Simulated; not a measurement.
# H6PbCBr3N (CH3NH3PbBr3): a band-gap study from PBEsol to G0W0 at the band limit

The study climbs from cheap functionals to G0W0 on H6PbCBr3N (CH3NH3PbBr3) and then asks what each convergence step is worth.

Main program and level: unnamed code; density functionals, hybrids, G0W0, plane waves, PAW.

The structure was built from a prototype and need not be the compound's stable phase.

## Step 1: Starting point

The cell holds 12 atoms: 1 C, 1 N, 6 H, 1 Pb and 3 Br. Its edges and angles: a = 5.930 Å, b = 5.930 Å, c = 5.930 Å, α = 90.0°, β = 90.0°, γ = 90.0°. It derives from Br3C1H6N1Pb1.

The start is a generated structure, not a measured one. Spin-orbit coupling is left out unless a step names it.

## Step 2: Relaxing the structure

Gaps follow bond lengths, so the structure is brought to rest first.

This step: DFT, PBEsol-D3(BJ), plane waves, PAW; PAW set soft_1.

File input.yaml:

```yaml
crystal:
  lattice:
    - [5.93, 0.0, 0.0]
    - [0.0, 5.93, 0.0]
    - [0.0, 0.0, 5.93]
  atoms:
    - { symbol: C, position: [0.874823685, 0.9899858948, 0.9962447106] }
    - { symbol: "N", position: [0.125176315, 0.0100141052, 0.0037552894] }
    - { symbol: H, position: [0.8286720535, 0.813102233, 0.975340682] }
    - { symbol: H, position: [0.1920075275, 0.9494348484, 0.855742094] }
    - { symbol: H, position: [0.8103035488, 0.0880121797, 0.8545309822] }
    - { symbol: H, position: [0.16880263, 0.1766069147, 0.0234465015] }
    - { symbol: H, position: [0.8040318015, 0.0543261796, 0.153418558] }
    - { symbol: H, position: [0.1861011248, 0.9177111395, 0.137218743] }
    - { symbol: Pb, position: [0.5, 0.5, 0.5] }
    - { symbol: Br, position: [0.5, 0.5, 0.0] }
    - { symbol: Br, position: [0.5, 0.0, 0.5] }
    - { symbol: Br, position: [0.0, 0.5, 0.5] }
kpoints:
  mp_grid: { grid: [4, 4, 4] }
hamiltonian:
  xc: pbesol
  dispersion: d3bj
  pseudopotentials: { kind: paw, paw: { folder: soft_1 }, xc_functional: pbe }
scf:
  occupations: { method: fermi_dirac, width: 0.02 }
relax:
  f_tol: 0.02
  max_steps: 100
  cell: {}
```

Run with:

```
$ dft run input.yaml --threads 2 --pin off --max-ram 92160MiB --backend cuda --events-out ev --progress --plain --runs-dir out --devices 1 --max-vram 13GiB
```

Numbers of over 12 decimals in the logs are rounded to 6 here.

The program printed:

```text
GPUs: using 1 of 1 available (devices: 1).
Engine: dft, x86_64-unknown-linux-gnu
Pseudopotentials: kind: paw
Pseudopotential: C, paw, valence charge 4, recommended cutoff 420 eV (normal), soft_1/C.paw
Pseudopotential: N, paw, valence charge 5, recommended cutoff 420 eV (normal), soft_1/N.paw
Pseudopotential: H, paw, valence charge 1, recommended cutoff 420 eV (normal), soft_1/H.paw
Pseudopotential: Pb, paw, valence charge 14, recommended cutoff 420 eV (normal), soft_1/Pb.paw
Pseudopotential: Br, paw, valence charge 7, recommended cutoff 420 eV (normal), soft_1/Br.paw
Functional definition: PBEsol
  exchange = pbesol_x
  correlation = pbesol_c
device memory: the entry about to start is reckoned to put 1.8 GiB on a device that reports 34.2 GiB free (of which the cap on the GPU budget leaves the run 13.0 GiB)
GPU FFT provider: cuFFT
GPU libraries: cuBLAS 13.8.2, cuFFT 12.4.0, cuSOLVER 12.3.4
Crystal: 12 atoms, lattice volume = 208.528 Å³
Basis set: ecut = 420 eV, 4067 PW (Γ), exchange–correlation on 80×80×80 points (8 copies of the dense FFT grid, shifted against one another)
Bands: 37, of which v1, the nominal top of the filled ones, is band 25 counted from 1 (24 counted from 0)
Symmetry: 1 space group operations
Space group: P1 (ITA 1), of the structure as read, at distance tolerance 5.9e-5 Å
k-points: 36 of 64 (time reversal used)
Non-local potential: C, projectors of the file, l = 0: 2, l = 1: 2, l = 2: 1
Non-local potential: N, projectors of the file, l = 0: 2, l = 1: 2, l = 2: 1
Non-local potential: H, projectors of the file, l = 0: 2, l = 1: 1
Non-local potential: Pb, projectors of the file, l = 0: 2, l = 1: 2, l = 2: 2, l = 3: 1
Non-local potential: Br, projectors of the file, l = 0: 2, l = 1: 2, l = 2: 2
PAW form: soft (Blöchl's): semilocal exchange-correlation on the pseudo side does not see the compensation charge
PAW frozen core: C, regenerated for the run's functional, and the local potential with it (the file was generated under x = pbe(κ = 0.804, μ = 0.219515), c = pbe(β = 0.066725))
PAW frozen core: N, regenerated for the run's functional, and the local potential with it (the file was generated under x = pbe(κ = 0.804, μ = 0.219515), c = pbe(β = 0.066725))
PAW frozen core: Pb, regenerated for the run's functional, and the local potential with it (the file was generated under x = pbe(κ = 0.804, μ = 0.219515), c = pbe(β = 0.066725))
PAW frozen core: Br, regenerated for the run's functional, and the local potential with it (the file was generated under x = pbe(κ = 0.804, μ = 0.219515), c = pbe(β = 0.066725))
PAW one-centre angular grid: C, 110 points (default); XC on 64 Gauss nodes
PAW one-centre angular grid: N, 110 points (default); XC on 64 Gauss nodes
[...]
E_kinetic    = 986.400125
  E_local      = -2856.023943  (includes V_loc(G=0)·N_el)
  E_nonlocal   = 525.311330
  E_hartree    = 1012.837583
  E_xc         = -946.582975
  E_vxc        = -665.175625  (∫ρ·V_xc dr)
  E_paw        = -17270.479708  (= ΣΔE_a)
  E_vpaw       = -315.065643  (= ΣTr[D̂ρ^β])
  E_aug_tail   = -0.005247  (compensation charges beyond the density's cutoff)
  E_ewald      = -2143.748580
  E_disp       = -1.129899  (pairwise vdW)
  E_core_change = 0.388182  (= ΣΔE_core)
  E_smearing   = -0.000000  (= −TS)
  E_closure    = -0.000000  (closes the sum)
  Σ components = -20693.033133   (vs F -20693.033133, Δ=0.00e0)
--- Forces (eV/Å), atoms counted from 1 ---
  atom   1  C      0.00031199     0.00098322    -0.00114177
  atom   2  N     -0.00051034    -0.00164538    -0.00072289
  atom   3  H     -0.00022505    -0.00244433     0.00063034
  atom   4  H     -0.00089226     0.00036146     0.00344701
  atom   5  H     -0.00175538    -0.00043197    -0.00012587
  atom   6  H      0.00098385     0.00134450    -0.00084607
  atom   7  H      0.00007034    -0.00009153    -0.00061349
  atom   8  H      0.00131402    -0.00022676    -0.00169441
  atom   9  Pb     0.00102324    -0.00103845     0.00008444
  atom  10  Br     0.00172206     0.00309309     0.00003730
  atom  11  Br    -0.00250856     0.00038330     0.00080143
  atom  12  Br     0.00046914    -0.00028661     0.00014315
  max |Σ_I F_I| component: 3.06e-6 eV/Å
--- Stress (GPa, compression-positive) ---
       -0.000611       0.004848       0.003919
        0.004848       0.013989       0.002544
        0.003919       0.002544      -0.015508
  P = ⅓ Tr σ = -0.0007 GPa (-0.007 kbar)
--- Band table (eV; the first three rows and the last of 36) ---
  k-point 0: bands = [... 21 lower, 0.9325, 0.9977, 1.2029, 1.2928, 6.5360, 7.6198, 7.8134, 8.0588, ... 8 higher]
  k-point 1: bands = [... 21 lower, 0.9101, 1.0101, 1.2223, 1.3402, 6.8633, 7.1698, 7.5898, 8.1653, ... 8 higher]
  k-point 2: bands = [... 21 lower, 1.0045, 1.1372, 1.2337, 1.7364, 5.7828, 7.4549, 8.0785, 8.1034, ... 8 higher]
  k-point 35: bands = [... 21 lower, 1.1310, 1.4801, 1.4839, 2.7459, 4.7612, 4.7910, 5.0741, 7.9090, ... 8 higher]
--- Relaxed structure (16 steps of the walk, 16 accepted, 2 SCFs on fresh bases) ---
  F+E_penalty+E_count = -20693.03313293 eV   max|allowed force component| = 3.447e-3 eV/Å   (the final SCF, on the basis selected at the relaxed cell)
  cell:  # Å, volume = 199.1478 Å³
    - [5.821319, 0.032416, 0.00227126]
    - [0.032416, 5.940416, -0.00472108]
    - [0.00227126, -0.00472108, 5.759048]
  atoms:
    - { symbol: C, position: [0.904791, 0.954031, 0.999676] }
    - { symbol: N, position: [0.133100, 0.059819, 0.000403052] }
    - { symbol: H, position: [0.928264, 0.770429, 0.998164] }
    - { symbol: H, position: [0.228547, 1.014644, 0.853203] }
    - { symbol: H, position: [0.811108, 0.00787117, 0.843481] }
    - { symbol: H, position: [0.124590, 0.234717, 0.00169849] }
    - { symbol: H, position: [0.810958, 0.00600731, 0.156767] }
    - { symbol: H, position: [0.228356, 1.013205, 0.146915] }
    - { symbol: Pb, position: [0.484565, 0.490618, 0.499848] }
    - { symbol: Br, position: [0.419029, 0.544518, -0.000133202] }
    - { symbol: Br, position: [0.440937, -0.013210, 0.500151] }
    - { symbol: Br, position: [-0.024327, 0.416543, 0.499524] }
[key lines of the parts left out:]
SCF converged after 4 iterations
Free energy (F): -20693.033133 eV
Fermi energy:    3.751208 eV
```

Wall time 74 s (1 × NVIDIA H100 80GB HBM3 (shared by 6 runs) with 2 threads of AMD EPYC 7R13 (Zen 3), shared host); peak memory 1 GiB.

The steps of the relaxation:

```
step  energy less that of the first step (eV)  largest force component (eV/Å)  pressure (GPa)  volume (Å³)
   1                                   0.0000                          1.0929           -0.32       208.53
   2                                  -0.1494                          0.8510            0.14       201.54
   3                                  -0.2036                          0.2304           -0.03       200.77
   4                                  -0.2114                          0.0733           -0.03       200.81
   5                                  -0.2178                          0.0955            0.01       201.16
   6                                  -0.2276                          0.1537           -0.13       201.93
   7                                  -0.2350                          0.1732           -0.28       201.31
   8                                  -0.2439                          0.1573           -0.07       200.45
   9                                  -0.2468                          0.2489           -0.32       199.21
  10                                  -0.2504                          0.0960            0.14       199.28
  11                                  -0.2535                          0.0444           -0.01       199.75
  12                                  -0.2542                          0.0912           -0.12       199.51
  13                                  -0.2543                          0.0650           -0.11       199.90
  14                                  -0.2551                          0.0178            0.02       199.30
  15                                  -0.2552                          0.0108            0.00       199.36
 16*                                  -0.2505                          0.0124           -0.03       199.36
  17                                  -0.2507                          0.0035            0.00       199.15
 18*                                  -0.2505                          0.0034            0.00       199.15
```

Relaxation steps marked * repeat the geometry before them on a plane-wave basis chosen anew for their cell, so energy and pressure can jump there.

```
     cell as run  before  after  change
           a (Å)   5.930  5.821  -1.8 %
           b (Å)   5.930  5.941  +0.2 %
           c (Å)   5.930  5.759  -2.9 %
           α (°)   90.00  90.09  +0.1 %
           β (°)   90.00  89.96  -0.0 %
           γ (°)   90.00  89.37  -0.7 %
volume (Å³/atom)   17.38  16.60  -4.5 %
```

The atoms that moved most (Å, as changes of fractional coordinates times the final cell):

```
atom      dx      dy      dz  length
  H3   0.578  -0.250   0.132   0.644
  H8   0.249   0.569   0.055   0.623
Br10  -0.470   0.262  -0.001   0.538
Br12  -0.144  -0.497  -0.002   0.517
  H5   0.002  -0.476  -0.063   0.480
  H6  -0.256   0.344  -0.126   0.446
  H4   0.215   0.389  -0.015   0.444
Br11  -0.344  -0.080   0.001   0.354
```

## Step 3: PBEsol bands

Levels along a band path, at the cheap level, show where the edges lie and whether the meshes to come will hold them.

This step: DFT, PBEsol, plane waves, PAW; PAW set soft_1.

File input.yaml:

```yaml
crystal:
  lattice:
    - [5.8213187309, 0.0324159757, 0.0022712583]
    - [0.0324159757, 5.9404160638, -0.0047210805]
    - [0.0022712583, -0.0047210805, 5.7590484621]
  atoms:
    - { symbol: C, position: [0.9047910036, 0.9540312406, 0.9996755484] }
    - { symbol: "N", position: [0.1331001664, 0.0598188283, 0.000403052] }
    - { symbol: H, position: [0.9282636413, 0.7704293229, 0.9981643961] }
    - { symbol: H, position: [0.2285468519, 1.0146442665, 0.8532031015] }
    - { symbol: H, position: [0.8111075916, 0.007871173, 0.8434813284] }
    - { symbol: H, position: [0.1245904708, 0.2347170579, 0.0016984932] }
    - { symbol: H, position: [0.8109581835, 0.0060073127, 0.1567673347] }
    - { symbol: H, position: [0.2283561027, 1.0132046161, 0.1469151635] }
    - { symbol: Pb, position: [0.484565248, 0.4906182816, 0.4998481534] }
    - { symbol: Br, position: [0.4190289606, 0.5445179638, -0.0001332024] }
    - { symbol: Br, position: [0.4409374489, -0.0132096713, 0.500150562] }
    - { symbol: Br, position: [-0.0243269835, 0.4165431027, 0.4995236299] }
kpoints:
  mp_grid: { grid: [4, 4, 4] }
  band_path:
    path:
      - [[0.0, 0.0, 0.0], [0.5, 0.0, 0.0], [0.5, 0.5, 0.0], [0.0, 0.0, 0.0], [0.5, 0.5, 0.5], [0.5, 0.0, 0.0]]
      - [[0.5, 0.5, 0.0], [0.5, 0.5, 0.5]]
    npoints: 10
hamiltonian:
  xc: pbesol
  pseudopotentials: { kind: paw, paw: { folder: soft_1 }, xc_functional: pbe }
scf:
  occupations: { method: fermi_dirac, width: 0.02 }
  n_extra_bands: 8
output:
  eigenvalues: true
  forces: true
  stress: true
  write_density: true
  write_potential: true
  elf: true
  volumetric_format: npy
```

The program printed:

```text
[...]
GPUs: using 1 of 1 available (devices: 1).
[...]
GPU FFT provider: cuFFT
GPU libraries: cuBLAS 13.8.2, cuFFT 12.4.0, cuSOLVER 12.3.4
Crystal: 12 atoms, lattice volume = 199.148 Å³
Basis set: ecut = 420 eV, 3881 PW (Γ), exchange–correlation on 80×80×80 points (8 copies of the dense FFT grid, shifted against one another)
Bands: 33, of which v1, the nominal top of the filled ones, is band 25 counted from 1 (24 counted from 0)
Symmetry: 1 space group operations
[...]
k-points: 36 of 64 (time reversal used)
[...]
GPU buffer pool allocated for 64000 grid points (all kernels)
[...]
SCF iter   1: F=—  HF=-20694.341534 eV  |F-HF|=—  |Δ(HF+E_count)|=         —  Δρ=6.41e-2  dr2=7.63e0  ethr=3.10e-3  ⟨swp⟩=7.6  Hψ=5946  notcnv=0
[...]
SCF iter   9: F=-20691.903234 eV  HF=-20691.903234 eV  |F-HF|=4.53e-8  |Δ(HF+E_count)|=   1.33e-6  Δρ=3.60e-6  dr2=3.62e-8  ethr=2.00e-10  ⟨swp⟩=20.8  Hψ=12076  notcnv=0
SCF 1 converged in 9 iterations: F = -20691.903234 eV  dr2 = 3.62e-8
[...]
NSCF: frozen V_eff on 62 k-points
SCF converged after 9 iterations
Free energy (F): -20691.903234 eV
[...]
Internal energy: -20691.903234 eV  (E = F + TS)
E sigma→0 (E₀):  -20691.903234 eV
Fermi energy:    3.751210 eV
[...]
--- Forces (eV/Å), atoms counted from 1 ---
  atom   1  C     -0.00059599    -0.00031964    -0.00114257
  atom   2  N      0.00334228     0.00047910    -0.00069906
  atom   3  H     -0.00042941    -0.00206648     0.00060809
  atom   4  H     -0.00032140     0.00063830     0.00217440
  atom   5  H     -0.00188849    -0.00049915    -0.00064293
  atom   6  H      0.00237642     0.00165790    -0.00081815
  atom   7  H     -0.00006784    -0.00014986    -0.00009631
  atom   8  H      0.00188148     0.00005551    -0.00043273
  atom   9  Pb    -0.00413739    -0.00300291     0.00008330
  atom  10  Br    -0.00027986     0.00373025     0.00001729
  atom  11  Br    -0.00448059     0.00152775     0.00081133
  atom  12  Br     0.00463755    -0.00204881     0.00013740
  max |Σ_I F_I| component: 3.68e-5 eV/Å
--- Stress (GPa, compression-positive) ---
        0.966024      -0.004061       0.003922
       -0.004061       0.972715       0.002393
        0.003922       0.002393       0.943678
  P = ⅓ Tr σ = 0.9608 GPa (9.608 kbar)
--- Band table (eV; the first three rows and the last of 36) ---
  k-point 0: bands = [... 21 lower, 0.9325, 0.9977, 1.2029, 1.2927, 6.5359, 7.6197, 7.8135, 8.0587, ... 4 higher]
  k-point 1: bands = [... 21 lower, 0.9100, 1.0101, 1.2223, 1.3402, 6.8633, 7.1698, 7.5898, 8.1652, ... 4 higher]
  k-point 2: bands = [... 21 lower, 1.0045, 1.1371, 1.2337, 1.7364, 5.7828, 7.4549, 8.0784, 8.1032, ... 4 higher]
  k-point 35: bands = [... 21 lower, 1.1310, 1.4801, 1.4839, 2.7459, 4.7612, 4.7910, 5.0742, 7.9090, ... 4 higher]
```

Run time: 8.5 s. Hardware: 1 × NVIDIA H100 80GB HBM3 (shared by 6 runs) with 2 threads; peak memory 1 GiB; 11 s of CPU time.

Numbers from this step:

```yaml
pressure: 0.9608 GPa
filled_bands: 25
gap: 2.006 eV
valence_top_at: R
conduction_bottom_at: k = (0.500, 0.500, 0.450)
least_direct_gap: 2.015 eV
```

The gap is indirect, with the least direct gap 0.009 eV higher.

The electronic bands at the labelled points (eV, zero at the top of the highest nominally filled band):

```
    point  band 22  band 23  band 24  band 25  band 26  band 27  band 28  band 29
        Γ    -1.81    -1.75    -1.54    -1.45     3.79     4.87     5.07     5.31
  halfway    -1.81    -1.63    -1.63    -1.39     3.95     4.45     4.94     5.13
        X    -1.80    -1.73    -1.53    -0.87     2.97     4.28     4.87     5.18
  halfway    -1.85    -1.76    -1.36    -0.78     2.71     3.92     4.75     4.88
        M    -1.79    -1.78    -1.21    -0.56     2.45     2.54     4.88     5.25
  halfway    -1.80    -1.64    -1.55    -1.27     3.74     4.12     4.56     4.95
        Γ    -1.81    -1.75    -1.54    -1.45     3.79     4.87     5.07     5.31
  halfway    -1.86    -1.61    -1.43    -1.21     3.52     3.74     4.27     5.07
        R    -1.61    -1.27    -1.26     0.00     2.02     2.05     2.33     5.16
  halfway    -1.71    -1.55    -1.34    -0.65     2.44     3.58     4.03     5.24
        X    -1.80    -1.73    -1.53    -0.87     2.97     4.28     4.87     5.18
jump to M    -1.79    -1.78    -1.21    -0.56     2.45     2.54     4.88     5.25
  halfway    -1.65    -1.48    -1.24    -0.41     2.20     2.28     3.78     5.35
        R    -1.61    -1.27    -1.26     0.00     2.02     2.05     2.33     5.16
```

ELF in the ab plane at fractional z = 0.000, with atoms of C and N and H and Br within 0.2 Å of it. It is the smooth field of the valence electrons, not physical close to the nuclei.

Ten even steps from '_' (0.02 × 1e-1) to '@' (9.98 × 1e-1), each cell a mean:
```
####****==..__________::++==__..
**--::::..____________..--++++**
%%--______..::--::______--##@@@@
@@--____--**####**==..__--%%@@@@
%%..__==##%%%%%%%%##--__..##@@@@
::__::**%%%%####%%%%**::__::****
____==##%%**....##%%##==________
____==##%%**____##%%##==..______
____::**%%%%####%%%%##==..______
____..::**%%%%%%%%##**::________
--**++::::++######++--__________
##@@@@**....::====::____________
**@@@@%%--____________________..
**%%####==..__________..::--::::
##==..==++::__________::++**++++
@@**--****--________..--****--==
```
Columns run along a (5.8 Å), rows up along b (5.9 Å). Atoms in or near the plane, at fractional coordinates: C at (0.90, 0.95), N at (0.13, 0.06), H at (0.93, 0.77), H at (0.12, 0.23), Br at (0.42, 0.54).

Electrostatic potential energy in the ab plane at fractional z = 0.000, with atoms of C and N and H and Br within 0.2 Å of it. With pseudopotentials it is smooth inside the atoms' cores, unlike the true potential.

Values in eV, 16 rows by 16 columns, each cell a mean:
```
-19 -12 -17  -7   2   5   6   7   7   7   7   5  -3 -36 -56 -52
 -8   1   3   4   5   6   7   7   8   8   7   6   0 -20 -41 -35
 -1   5   6   6   7   7   7   7   8   8   8   7   5  -2 -19 -21
 -2   6   7   7   7   6   5   5   6   7   8   7   6   1 -23 -30
  3   6   7   7   5  -1  -8  -7   0   5   7   8   7   4  -5  -9
  6   7   7   6  -1 -23 -41 -41 -20   0   6   8   8   7   5   5
  7   8   7   5 -10 -43 -56 -56 -42  -7   5   8   8   8   7   7
  8   8   7   5 -10 -44 -56 -56 -44  -8   5   8   8   8   8   8
  7   7   7   6  -1 -23 -44 -44 -22   0   6   8   8   8   8   8
  6   5   5   5   4  -1  -8  -8   0   5   7   8   8   8   8   7
  4   0  -2   3   5   5   5   5   6   7   8   8   8   8   7   6
  2 -18 -28  -6   4   6   7   7   8   8   8   8   8   7   7   6
  1 -20 -32  -8   3   6   7   7   8   8   8   8   7   7   6   5
 -4 -26 -37 -20  -1   5   6   7   7   8   8   7   7   5   4   3
-15 -46 -55 -39  -7   4   6   7   7   7   7   7   5  -1  -8  -7
-20 -40 -50 -34  -5   4   6   7   7   7   7   6   0 -22 -45 -39
```
Columns run along a (5.8 Å; values clipped at the 3rd and 97th percentile), rows up along b (5.9 Å). Atoms in or near the plane, at fractional coordinates: C at (0.90, 0.95), N at (0.13, 0.06), H at (0.93, 0.77), H at (0.12, 0.23), Br at (0.42, 0.54).

(Continued in part 2 of 3.)

[Paths, hosts, dates, memory and timing lines, banners, echoed tables and standing remarks are left out of the program output.]

[Logs are printed without paths, hosts, clocks, repeated set-up lines and the standing remarks that a program may print on its own settings, such as how far it seeks lower states.]

[Runs of the session that timed out or met a known fault of the program may be left out.]

[Cells called generated may have been cut or substituted from an entry of the Crystallography Open Database or the Materials Project.]

[Hosts, paths, dates, database ids (printed as entryN), source tags and the programs' standing remarks are cut or masked in the printed files.]
